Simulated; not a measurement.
## CaCu3 (built on the sites of a database entry of MgAg3): converging a phonon calculation

How do the frequencies of CaCu3 (built on the sites of a database entry of MgAg3) move with q mesh, k mesh and cutoff?

Program: an electronic-structure code. Level of theory: DFT LDA, scalar-relativistic, plane waves, PAW. Results are calculated unless marked as measured.

The structure was built from a prototype and need not be the compound's stable phase.

## Step 1: Set-up

It takes space group Pm-3m (No. 221, cubic). Conventional cell: a = 3.911 Å, b = 3.911 Å, c = 3.911 Å, α = 90.00°, β = 90.00°, γ = 90.00°. Nearest to Ca lie 12 Cu at 2.77 Å. Nearest to Cu lie 8 Cu at 2.77 Å and 4 Ca at 2.77 Å. Farther neighbours are not listed.

Structure file:

```cif
data_structure
_symmetry_space_group_name_H-M 'P 1'
_symmetry_Int_Tables_number 1
_cell_length_a 3.9108
_cell_length_b 3.9108
_cell_length_c 3.9108
_cell_angle_alpha 90.000
_cell_angle_beta 90.000
_cell_angle_gamma 90.000
_cell_volume 59.81
loop_
_atom_site_label
_atom_site_type_symbol
_atom_site_fract_x
_atom_site_fract_y
_atom_site_fract_z
_atom_site_occupancy
Ca1 Ca 0.00000 0.00000 0.00000 1
Cu2 Cu 0.00000 0.50000 0.50000 1
Cu3 Cu 0.50000 0.00000 0.50000 1
Cu4 Cu 0.50000 0.50000 0.00000 1
```

## Step 2: Tight relaxation

Phonons need a cell at rest on their own settings, so the relaxation is repeated with tight tolerances on forces and stress on the k mesh and occupations of the first response run.

input.yaml reads:

```yaml
crystal:
  lattice:
    - [3.9107714151, 0.0, 0.0]
    - [0.0, 3.9107714151, 0.0]
    - [0.0, 0.0, 3.9107714151]
  atoms:
    - { symbol: Ca, position: [0.0, 0.0, 0.0] }
    - { symbol: Cu, position: [0.0, 0.5, 0.5] }
    - { symbol: Cu, position: [0.5, 0.0, 0.5] }
    - { symbol: Cu, position: [0.5, 0.5, 0.0] }
kpoints:
  mp_grid: { grid: [12, 12, 12] }
hamiltonian:
  xc: lda
scf:
  occupations: { method: methfessel_paxton, width: 0.2 }
output:
  forces: true
  stress: true
  eigenvalues: true
relax:
  adjacent_minimum: "off"
  f_tol: 0.001
  max_steps: 60
  cell: { stress_tol: 0.01 }
```

On the command line:

```
dft run input.yaml --threads 8 --pin off --max-ram 14336MiB --backend cpu --events-out ev --progress --plain --runs-dir out
```

Numbers of over 12 decimals in the logs are rounded to 6 here.

The log of the run:

```text
Engine: dft, aarch64-unknown-linux-gnu
Pseudopotentials: kind: paw
Pseudopotential: Ca, paw, valence charge 10, recommended cutoff 420 eV (normal), Ca.paw
Pseudopotential: Cu, paw, valence charge 19, recommended cutoff 420 eV (normal), Cu.paw
Functional definition: SPW92
  exchange = slater_x
  correlation = pw_c
Crystal: 4 atoms, lattice volume = 59.812 Å³
Basis set: ecut = 420 eV, 1189 PW (Γ)
[...]
F+E_penalty+E_count = -21438.91279448 eV   max|allowed force component| = 3.616e-29 eV/Å   (the final SCF, on the basis selected at the relaxed cell)
  cell:  # Å, volume = 59.8119 Å³
    - [3.9107714151, 0.0, 0.0]
    - [0.0, 3.9107714151, 0.0]
    - [0.0, 0.0, 3.9107714151]
  atoms:
    - { symbol: Ca, position: [0.0, 0.0, 0.0] }
    - { symbol: Cu, position: [0.0, 0.5, 0.5] }
    - { symbol: Cu, position: [0.5, 0.0, 0.5] }
    - { symbol: Cu, position: [0.5, 0.5, 0.0] }
[key lines of the parts left out:]
SCF converged after 7 iterations
Free energy (F): -21438.912794 eV
Fermi energy:    13.398445 eV
P = ⅓ Tr σ = -0.0082 GPa (-0.082 kbar)
```

Elapsed: 6.5 s, on 8 threads of Arm Neoverse N1, shared host; peak memory 0.59 GiB.

Little changed from the start: no atom moved by 0.005 Å and no cell edge by 0.1 %.

Numbers from this step:

- pressure: -0.008174 GPa
- volume per atom: 14.95 Å³
- gap on the k-mesh: 0 eV

The forces vanish by symmetry and the pressure is -0.008 GPa, within the tolerances set. The cell now holds 14.95 Å³/atom.

## Step 3: Phonons on a q mesh

Stability and thermal properties need the whole zone. Linear response on a 4×4×4 q mesh gives force constants as far as a supercell of that size would.

input.yaml, the sections that differ from step 2:

```yaml
output:
  eigenvalues: true
phonons:
  method: dfpt
  qmesh: [4, 4, 4]
  temperatures: { t_max: 1000, t_step: 50 }
  qpath:
    path:
      - [[0.0, 0.0, 0.0], [0.0, 0.5, 0.0], [0.5, 0.5, 0.0], [0.0, 0.0, 0.0], [0.5, 0.5, 0.5], [0.0, 0.5, 0.0]]
      - [[0.5, 0.5, 0.5], [0.5, 0.5, 0.0]]
    npoints: 10
# crystal, kpoints, hamiltonian, scf: as in step 2
# relax: removed
```

The log of the run:

```text
[...]
Crystal: 4 atoms, lattice volume = 59.812 Å³
Basis set: ecut = 420 eV, 1189 PW (Γ), exchange–correlation on 54×54×54 points (8 copies of the dense FFT grid, shifted against one another)
Bands: 41, of which v1, the nominal top of the filled ones, is band 34 counted from 1 (33 counted from 0)
Symmetry: 48 space group operations
k-points: 84 of 1728
[...]
SCF iter   1: F=—  HF=-21438.934436 eV  |F-HF|=—  |Δ(HF+E_count)|=         —  Δρ=1.66e-2  dr2=7.47e-2  ethr=1.77e-3  ⟨swp⟩=7.8  Hψ=14656  notcnv=0
[...]
SCF iter  10: F=-21438.912795 eV  HF=-21438.912795 eV  |F-HF|=3.64e-12  |Δ(HF+E_count)|=  6.18e-11  S|Δr|=    0.00e0  Δρ=9.91e-8  dr2=7.28e-12  ethr=1.00e-12  ⟨swp⟩=8.0  Hψ=18072  notcnv=0
SCF 1 converged in 10 iterations: F = -21438.912795 eV  dr2 = 7.28e-12
[...]
phonons: the bands overlap, so this run is a metal and interpolates without the dipole-dipole term. If the crystal is really an insulator or semiconductor, its LO-TO splitting is missing
NSCF: frozen V_eff on 84 k-points
[...]
DFPT response loops at q = (0, 0, 0) (fractional): preconditioner auto → Kerker (q_TF=auto, 2.780 Å⁻¹) (partly filled bands, converged f_vac=0.000); β = 1.00, the filter's whole step (`scf.mixing.beta` (0.50) is not read by the response loops under this deck's `scf.mixing.preconditioner`; to damp them name `kerker` or `kerker_dos`, under which they read `scf.mixing.beta`, and type it under 1.00, their step now; both keys bind the ground state too); Broyden in place of MSR1
[...]
SCF converged after 10 iterations
[...]
Free energy (F): -21438.912795 eV
[...]
Internal energy: -21438.914077 eV  (E = F + TS)
E sigma→0 (E₀):  -21438.913115 eV
Entropy (-TS):   0.001282 eV (0.321 meV/atom)
Fermi energy:    13.398445 eV
[...]
--- Band table (eV; the first three rows and the last of 84) ---
  k-point 0: bands = [... 30 lower, 11.2781, 11.2781, 15.1574, 15.1574, 15.2525, 15.2525, 15.2525, 18.5838, ... 3 higher]
  k-point 1: bands = [... 30 lower, 11.2244, 11.2782, 14.2316, 15.1621, 15.2628, 15.2628, 16.0162, 18.5761, ... 3 higher]
  k-point 2: bands = [... 30 lower, 11.0787, 11.2783, 13.1799, 15.1761, 15.2690, 15.2690, 16.6610, 18.5682, ... 3 higher]
  k-point 83: bands = [... 30 lower, 11.1308, 12.2854, 13.6107, 13.6107, 13.6107, 13.7234, 13.7234, 13.7234, ... 3 higher]
--- Phonons (Γ-DFPT): 3 representative perturbations + reference (Σ response iterations 11) ---
  ASR residual: 9.507e-5 → 0.000e0 eV/Å²; symmetrization residual: 7.700e-6 eV/Å²
  ASR residual per site (eV/Å²): 9.51e-5 5.38e-5 5.38e-5 5.38e-5
  Γ frequencies (cm⁻¹): -48.49 -48.49 -48.49 0.00 0.00 0.00 143.74 143.74 143.74 258.06 258.06 258.06
--- Phonons (arbitrary-q DFPT): 10 irreducible q on the 4×4×4 mesh ---
  q = [0.0000, 0.0000, 0.0000] (star 1, of the zone-centre solve; hermiticity 2.16e-6, symmetrization 3.21e-12): -48.49 -48.49 -48.49 -0.00 0.00 0.00 143.74 143.74 143.74 258.06 258.06 258.06
  q = [0.0000, 0.0000, 0.2500] (star 6, 7 solved perturbations in 3612 linear systems a pass and spin channel, the states on 588 of 1728 k-point pairs; hermiticity 1.97e-6, symmetrization 2.10e-12): -50.68 -50.68 -37.57 46.30 46.30 89.95 140.64 141.27 141.27 252.28 252.28 256.10
[...]
q = [0.0000, 0.2500, -0.5000] (star 12, 12 solved perturbations on 588 of 1728 k-point pairs; hermiticity 1.22e-6, symmetrization 1.61e-13): -53.13 -49.78 41.11 80.01 102.07 111.48 131.96 134.72 142.77 229.55 253.26 258.50
[...]
sum rule: each row above includes the acoustic sum rule's correction from the zone centre's row sums; it moved no ω² by more than (0.80 cm⁻¹)²
  mesh force constants: q→R imaginary residual 2.25e-18; ASR residual 9.507e-5 → 0.000e0 eV/Å²; symmetrization residual 4.441e-15 eV/Å²
  interpolated dispersion: 62 rows × 12 modes
  density of states and harmonic sums: on the 16×16×16 q-mesh, interpolated from the force constants of a 4×4×4 supercell (no non-analytic term)
  largest difference from the sums on the solved wave vectors: F 5.18e-2 eV, S 6.52e-5 and C_V 1.38e-5 eV/K
  zero-point energy: 0.088500 eV/cell   skipped modes (ω ≤ 0): 412, of them read as no rigid motion or as one in doubt: 409 (2.358e0 modes/cell left out, lowest -62.93 cm⁻¹)   left out of the sums: 1.97e-1 of the cell's modes: C_V's classical limit lies that fraction below 3 k_B per atom; for a crystal, a wire or a layer, F and S can be off by more, and a phonons.interpolated_qmesh denser along its periods is the remedy for the sampling
```

It took 45 min on 8 threads; peak memory 8.3 GiB; 5.8 h of CPU time.

Numbers from this step:

| Item | Value |
| --- | --- |
| sum-rule residual before enforcement | 9.51e-5 eV/Å² |
| lowest frequency on the path | -62.93 cm⁻¹ |
| point group | m-3m |
| highest frequency on the path or at a solved wavevector | 267.7 cm⁻¹ |
| highest optical mode at the zone centre (no LO-TO term) | 258.1 cm⁻¹ |
| lowest optical zone-centre mode | -48.49 cm⁻¹ |
| lowest mode on the q mesh (acoustic modes at Γ apart) | -62.93 cm⁻¹ |

Frequencies (cm⁻¹) solved at each irreducible wavevector; negative means imaginary. Frequencies by wavevector, by row:

| q in reciprocal lattice units | star | mode 1 | mode 2 | mode 3 | mode 4 | mode 10 | mode 11 | mode 12 |
| --- | --- | --- | --- | --- | --- | --- | --- | --- |
| 0 0 0 | 1 | -48.5 | -48.5 | -48.5 | 0 | 258.1 | 258.1 | 258.1 |
| 0 0 0.25 | 6 | -50.7 | -50.7 | -37.6 | 46.3 | 252.3 | 252.3 | 256.1 |
| 0 0 -0.5 | 3 | -48 | -48 | 11.9 | 75.3 | 244.6 | 244.6 | 250.7 |
| 0 0.25 0.25 | 12 | -56.1 | -50.5 | 15.2 | 52.9 | 242.1 | 246.1 | 261.1 |
| 0 0.25 -0.5 | 12 | -53.1 | -49.8 | 41.1 | 80 | 229.6 | 253.3 | 258.5 |
| 0 -0.5 -0.5 | 3 | -52 | -43.1 | 52.9 | 80.7 | 212.3 | 264.1 | 264.1 |
| 0.25 0.25 0.25 | 8 | -48.8 | -48.8 | 31.8 | 40.4 | 231.5 | 259.9 | 259.9 |
| 0.25 0.25 -0.5 | 12 | -49.2 | -45.4 | 25.8 | 44.3 | 243.1 | 258.9 | 262.3 |
| 0.25 -0.5 -0.5 | 6 | -45.5 | -44.4 | 26.4 | 26.4 | 250.3 | 266.8 | 266.8 |
| -0.5 -0.5 -0.5 | 1 | -62.9 | -62.9 | -62.9 | -58 | 267.7 | 267.7 | 267.7 |

Interpolated from a 4×4×4 q mesh. The phonon branches at the labelled points (cm⁻¹):

```
    point  branch 1  branch 2  branch 3  branch 4  branch 9  branch 10  branch 11  branch 12
        Γ       -48       -48       -48         0       144        258        258        258
  halfway       -51       -51       -38        46       141        252        252        256
        X       -48       -48        12        75       140        245        245        251
  halfway       -53       -50        41        80       143        230        253        258
        M       -52       -43        53        81       150        212        264        264
  halfway       -56       -50        15        53       144        242        246        261
        Γ       -48       -48       -48         0       144        258        258        258
  halfway       -49       -49        32        40       146        232        260        260
        R       -63       -63       -63       -58       150        268        268        268
  halfway       -49       -45        26        44       145        243        259        262
        X       -48       -48        12        75       140        245        245        251
jump to R       -63       -63       -63       -58       150        268        268        268
  halfway       -46       -44        26        26       150        250        267        267
        M       -52       -43        53        81       150        212        264        264
```

Symmetry leaves 10 wavevectors to solve. The lowest mode among them, the acoustic zeros apart, lies at q = (-0.5, -0.5, -0.5) and is imaginary, 62.9i cm⁻¹, so the energy falls along it.

## Step 4: Another q mesh, q mesh 2×2×2

The q mesh is changed to 2×2×2, to see how far the force constants must reach.

Changes to input.yaml since step 3:

```diff
@@ -20,3 +20,3 @@
   method: dfpt
-  qmesh: [4, 4, 4]
+  qmesh: [2, 2, 2]
   temperatures: { t_max: 1000, t_step: 50 }
```

The log of the run:

```text
[...]
Crystal: 4 atoms, lattice volume = 59.812 Å³
Basis set: ecut = 420 eV, 1189 PW (Γ), exchange–correlation on 54×54×54 points (8 copies of the dense FFT grid, shifted against one another)
Bands: 41, of which v1, the nominal top of the filled ones, is band 34 counted from 1 (33 counted from 0)
Symmetry: 48 space group operations
k-points: 84 of 1728
[...]
k-point 83: bands = [... 30 lower, 11.1308, 12.2854, 13.6107, 13.6107, 13.6107, 13.7234, 13.7234, 13.7234, ... 3 higher]
[...]
ASR residual: 9.507e-5 → 0.000e0 eV/Å²; symmetrization residual: 7.700e-6 eV/Å²
  ASR residual per site (eV/Å²): 9.51e-5 5.38e-5 5.38e-5 5.38e-5
[...]
--- Phonons (arbitrary-q DFPT): 4 irreducible q on the 2×2×2 mesh ---
[...]
interpolated dispersion: 62 rows × 12 modes
[...]
[key lines of the parts left out:]
SCF converged after 10 iterations
Free energy (F): -21438.912795 eV
Fermi energy:    13.398445 eV
```

It took 7.3 min on 8 threads; peak memory 2.4 GiB.

## Step 5: Another q mesh, q mesh 3×3×3

The q mesh is changed to 3×3×3, to see how far the force constants must reach.

Changes to input.yaml since step 4:

```diff
@@ -20,3 +20,3 @@
   method: dfpt
-  qmesh: [2, 2, 2]
+  qmesh: [3, 3, 3]
   temperatures: { t_max: 1000, t_step: 50 }
```

The log of the run:

```text
Engine: dft, aarch64-unknown-linux-gnu
Pseudopotentials: kind: paw
Pseudopotential: Ca, paw, valence charge 10, recommended cutoff 420 eV (normal), Ca.paw
Pseudopotential: Cu, paw, valence charge 19, recommended cutoff 420 eV (normal), Cu.paw
Functional definition: SPW92
  exchange = slater_x
  correlation = pw_c
Crystal: 4 atoms, lattice volume = 59.812 Å³
Basis set: ecut = 420 eV, 1189 PW (Γ), exchange–correlation on 54×54×54 points (8 copies of the dense FFT grid, shifted against one another)
Bands: 41, of which v1, the nominal top of the filled ones, is band 34 counted from 1 (33 counted from 0)
Symmetry: 48 space group operations
k-points: 84 of 1728
Non-local potential: Ca, projectors of the file, l = 0: 3, l = 1: 2, l = 2: 2
Non-local potential: Cu, projectors of the file, l = 0: 3, l = 1: 2, l = 2: 3, l = 3: 1
PAW form: soft (Blöchl's): semilocal exchange-correlation on the pseudo side does not see the compensation charge
PAW frozen core: Ca, regenerated for the run's functional, and the local potential with it (the file was generated under x = pbe(κ = 0.804, μ = 0.219515), c = pbe(β = 0.066725))
PAW frozen core: Cu, regenerated for the run's functional, and the local potential with it (the file was generated under x = pbe(κ = 0.804, μ = 0.219515), c = pbe(β = 0.066725))
PAW one-centre angular grid: Ca, 110 points (default); XC on 64 Gauss nodes
PAW one-centre angular grid: Cu, 590 points (default); XC on 64 Gauss nodes
Initial density: superposition of atomic densities (neutral atoms: chi_scale 0, normalization atom), corrected by the library's trained network
Initial wavefunctions: pseudopotential atomic-orbital guess
Functional: x = slater, c = lda
SCF iter   1: F=—  HF=-21438.934436 eV  |F-HF|=—  |Δ(HF+E_count)|=         —  Δρ=1.66e-2  dr2=7.47e-2  ethr=1.77e-3  ⟨swp⟩=7.8  Hψ=14656  notcnv=0
preconditioner: auto → Kerker (q_TF=auto, 2.780 Å⁻¹)  [metal: Δε(μ)=0.019 eV  Ē_g=9.679 eV  σ=0.200 eV  W_gap=0.08  n_scr=18 (ndim 8)  ℏωp=30.7 eV  f_vac=0.000  D(μ)=1.75/eV (n_scr^D=18)]
SCF iter   2: F=—  HF=-21438.913889 eV  |F-HF|=—  |Δ(HF+E_count)|=   2.05e-2  S|Δr|=    0.00e0  Δρ=3.60e-3  dr2=3.59e-3  ethr=1.12e-4  ⟨swp⟩=2.0  Hψ=5460  notcnv=0  defer=1
SCF iter   3: F=—  HF=-21438.913287 eV  |F-HF|=—  |Δ(HF+E_count)|=   6.02e-4  S|Δr|=    0.00e0  Δρ=2.13e-3  dr2=1.34e-3  ethr=5.36e-6  ⟨swp⟩=1.7  Hψ=3404  notcnv=0  defer=1
SCF iter   4: F=—  HF=-21438.912780 eV  |F-HF|=—  |Δ(HF+E_count)|=   5.07e-4  S|Δr|=    0.00e0  Δρ=2.34e-4  dr2=3.15e-5  ethr=2.01e-6  ⟨swp⟩=2.0  Hψ=4812  notcnv=0  defer=1
SCF iter   5: F=—  HF=-21438.912799 eV  |F-HF|=—  |Δ(HF+E_count)|=   1.98e-5  S|Δr|=    0.00e0  Δρ=1.15e-4  dr2=1.32e-5  ethr=4.70e-8  ⟨swp⟩=2.0  Hψ=4806  notcnv=0  defer=1
SCF iter   6: F=—  HF=-21438.912793 eV  |F-HF|=—  |Δ(HF+E_count)|=   6.13e-6  S|Δr|=    0.00e0  Δρ=2.40e-5  dr2=6.83e-7  ethr=1.97e-8  ⟨swp⟩=2.1  Hψ=4852  notcnv=0  defer=1
SCF iter   7: F=—  HF=-21438.912795 eV  |F-HF|=—  |Δ(HF+E_count)|=   1.58e-6  S|Δr|=    0.00e0  Δρ=1.14e-5  dr2=4.85e-8  ethr=1.02e-9  ⟨swp⟩=2.0  Hψ=5047  notcnv=0  defer=1
SCF iter   8: F=—  HF=-21438.912795 eV  |F-HF|=—  |Δ(HF+E_count)|=   3.31e-9  S|Δr|=    0.00e0  Δρ=2.73e-6  dr2=4.82e-9  ethr=7.24e-11  ⟨swp⟩=2.1  Hψ=4875  notcnv=0  defer=1
SCF iter   9: F=—  HF=-21438.912795 eV  |F-HF|=—  |Δ(HF+E_count)|=  9.64e-10  S|Δr|=    0.00e0  Δρ=5.50e-7  dr2=2.65e-10  ethr=7.20e-12  ⟨swp⟩=2.0  Hψ=4383  notcnv=0  defer=1
SCF iter  10: F=-21438.912795 eV  HF=-21438.912795 eV  |F-HF|=3.64e-12  |Δ(HF+E_count)|=  6.18e-11  S|Δr|=    0.00e0  Δρ=9.91e-8  dr2=7.28e-12  ethr=1.00e-12  ⟨swp⟩=8.0  Hψ=18072  notcnv=0
SCF 1 converged in 10 iterations: F = -21438.912795 eV  dr2 = 7.28e-12
[...]
phonons: the bands overlap, so this run is a metal and interpolates without the dipole-dipole term. If the crystal is really an insulator or semiconductor, its LO-TO splitting is missing
NSCF: frozen V_eff on 84 k-points
NSCF: frozen V_eff on 343 k-points
DFPT response loops at q = (0, 0, 0) (fractional): preconditioner auto → Kerker (q_TF=auto, 2.780 Å⁻¹) (partly filled bands, converged f_vac=0.000); β = 1.00, the filter's whole step (`scf.mixing.beta` (0.50) is not read by the response loops under this deck's `scf.mixing.preconditioner`; to damp them name `kerker` or `kerker_dos`, under which they read `scf.mixing.beta`, and type it under 1.00, their step now; both keys bind the ground state too); Broyden in place of MSR1
NSCF: frozen V_eff on 1176 k-points
DFPT response loops at q = (0, 0, 0.333333) (fractional): mixed as the last ones told, above
NSCF: frozen V_eff on 2016 k-points
DFPT response loops at q = (0, 0.333333, 0.333333) (fractional): mixed as the last ones told, above
NSCF: frozen V_eff on 3456 k-points
DFPT response loops at q = (0.333333, 0.333333, 0.333333) (fractional): mixed as the last ones told, above
```

It took 15 min on 8 threads; peak memory 7.3 GiB.

The run was cut off at the time limit after its SCF cycle had converged; no result of it is taken.

The program's message: “Warning: RAYON”

## Step 6: Another k mesh, k-mesh 4×4×4, q mesh 2×2×2

The k mesh is changed to 4×4×4 on a small fixed q mesh, to find the coarsest that serves.

Changes to input.yaml since step 5:

```diff
@@ -11,3 +11,3 @@
 kpoints:
-  mp_grid: { grid: [12, 12, 12] }
+  mp_grid: { grid: [4, 4, 4] }
 hamiltonian:
@@ -20,3 +20,3 @@
   method: dfpt
-  qmesh: [3, 3, 3]
+  qmesh: [2, 2, 2]
   temperatures: { t_max: 1000, t_step: 50 }
```

The log of the run:

```text
[...]
Crystal: 4 atoms, lattice volume = 59.812 Å³
Basis set: ecut = 420 eV, 1189 PW (Γ), exchange–correlation on 54×54×54 points (8 copies of the dense FFT grid, shifted against one another)
Bands: 41, of which v1, the nominal top of the filled ones, is band 34 counted from 1 (33 counted from 0)
Symmetry: 48 space group operations
k-points: 10 of 64
[...]
SCF iter   1: F=—  HF=-21438.912914 eV  |F-HF|=—  |Δ(HF+E_count)|=         —  Δρ=2.13e-2  dr2=1.36e-1  ethr=1.77e-3  ⟨swp⟩=7.4  Hψ=1699  notcnv=0
[...]
SCF iter  10: F=-21438.878350 eV  HF=-21438.878350 eV  |F-HF|=0.00e0  |Δ(HF+E_count)|=    0.00e0  S|Δr|=    0.00e0  Δρ=3.15e-8  dr2=4.36e-13  ethr=1.00e-12  ⟨swp⟩=8.4  Hψ=1961  notcnv=0
SCF 1 converged in 10 iterations: F = -21438.878350 eV  dr2 = 4.36e-13
[...]
SCF converged after 10 iterations
[...]
Free energy (F): -21438.878350 eV
[...]
Internal energy: -21438.878312 eV  (E = F + TS)
E sigma→0 (E₀):  -21438.878340 eV
Entropy (-TS):   -0.000038 eV (-0.009 meV/atom)
Fermi energy:    13.193703 eV
[...]
--- Band table (eV; the first three rows and the last of 10) ---
  k-point 0: bands = [... 30 lower, 11.2075, 11.2075, 15.1433, 15.1433, 15.2446, 15.2446, 15.2446, 18.5967, ... 3 higher]
  k-point 1: bands = [... 30 lower, 10.8945, 11.2078, 12.1340, 15.1891, 15.2254, 15.2254, 17.2132, 18.5664, ... 3 higher]
  k-point 2: bands = [... 30 lower, 10.6273, 10.9056, 11.2081, 15.0390, 15.0390, 15.2570, 18.4055, 18.5358, ... 3 higher]
  k-point 9: bands = [... 30 lower, 11.0661, 12.2705, 13.5751, 13.5751, 13.5751, 13.7234, 13.7234, 13.7234, ... 3 higher]
[...]
ASR residual: 1.590e-5 → 0.000e0 eV/Å²; symmetrization residual: 6.276e-6 eV/Å²
  ASR residual per site (eV/Å²): 2.12e-6 1.59e-5 1.59e-5 1.59e-5
[...]
--- Phonons (arbitrary-q DFPT): 4 irreducible q on the 2×2×2 mesh ---
[...]
interpolated dispersion: 62 rows × 12 modes
[...]
```

The job ended after 45 s (8 threads; peak memory 0.66 GiB; 5.2 min of CPU time).

The run finished; it serves as a test, and its numbers are not taken as the result.

(Part 1 of 3 ends here.)

[Logs are printed without paths, hosts, clocks, repeated set-up lines and the standing remarks that a program may print on its own settings, such as how far it seeks lower states.]

[Hosts, paths, dates, database ids (printed as entryN), source tags and the programs' standing remarks are cut or masked in the printed files.]
